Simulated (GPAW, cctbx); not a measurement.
# By hand: from a DFT structure factor to an extinction distance in (CdS)1(CdSe)1

(CdS)1(CdSe)1, P-4m2 (no. 115), a = 4.2793 Å, b = 4.2793 Å, c = 6.0473 Å, α = 90.00°, β = 90.00°, γ = 90.00°.

```
atom  mult.    x    y       z
 Cd1      2  1/2    0  0.7618
 Se1      1  1/2  1/2     1/2
  S1      1    0    0       0
```

The cell is a (CdS)1(CdSe)1 superlattice along [001] of the zinc-blende type, started at the mean lattice constant and relaxed freely, with no substrate.

A DFT run (GPAW, PBE, 450 eV, 6×6×4 k-points (along the axes of the calculation cell), Fermi–Dirac width 0.05 eV) gives the static X-ray structure factor of 002 as 40.104 e for the conventional cell; superposed free atoms give 40.475 e. **Problem.** Find the Fourier component V of the crystal potential and the two-beam extinction distance at 300 kV in both cases.

### 1. Geometry

The cell volume is Ω = 110.74 Å³ and d(002) = 3.0236 Å, so g = 1/d = 0.3307 Å⁻¹.

### 2. The nuclei

Electrons feel nuclei as well as electrons, so the nuclear charges are summed with the same phases.

Phase sums Σ exp(2πi h·x), turned so that the total is real and positive: Cd +1.978, Se -1.000, S -1.000. Then F_Z = 48 × (+1.978) + 34 × (-1.000) + 16 × (-1.000) = 44.94 e. The electron term has the same sign for this reflection.

### 3. Mott–Bethe

Poisson's equation, term by term, gives V = (e/4πε₀)(F_Z − F)/(πΩg²), with e/4πε₀ = 14.3996 V Å.

The prefactor is 14.3996 × 3.0236²/(π × 110.74) = 0.37840 V per electron. Free atoms: (44.94 − 40.475) × 0.37840 = 1.691 V. Crystal: (44.94 − 40.104) × 0.37840 = 1.831 V. F changes by -0.92 % and V by +8.3 %: the same 0.37 e is measured against F_Z − F = 4.5 e in place of F = 40.5 e.

### 4. Extinction distance

In the two-beam case ξ = 1/(λU) with U = 2γm₀eV/h², that is ξ = 150.41 V Å²/(γλV).

At 300 kV, λ = 0.01969 Å and γ = 1.5871. Free atoms: ξ = 2847 Å. Crystal: ξ = 2629 Å. The thickness fringes go as sin²(πt/ξ), so the two patterns slip by a quarter of a period when t|1/ξ₁ − 1/ξ₀| = 1/4, at t ≈ 857 nm, thicker than usual samples. Thermal motion, absorption and many-beam coupling, left out here, change a real pattern.

### 5. Answer

V(002) is 1.83 V against 1.69 V, and ξ is 2629 against 2847 Å. Limits: static atoms, two beams.

Wall times of the underlying runs (Cd2SeS), on shared hosts:

| program | run | level | atoms | k-mesh | cutoff | hardware | wall time |
| --- | --- | --- | --- | --- | --- | --- | --- |
| GPAW | relaxation | PBE | 4 | 5×5×4 | 570 eV | 4 MPI ranks of Arm Neoverse N1 | 61 s |
| GPAW | SCF and density | PBE | 4 | 6×6×4 | 450 eV | 4 MPI ranks of Arm Neoverse N1 | 18 s |
| cctbx | structure factors | – | – | – | – | 1 thread of Arm Neoverse N1 | 0.35 s |

Each time is that of one step. Some steps read the files of earlier runs, which need not all be listed here.

[Outputs are excerpts: Python notices, other lines and further rows are left out; steps that failed or that the build refused (PBEsol, TPSS) are not shown.]

[Logs are printed without paths, hosts, clocks, repeated set-up lines and the standing remarks that a program may print on its own settings, such as how far it seeks lower states.]
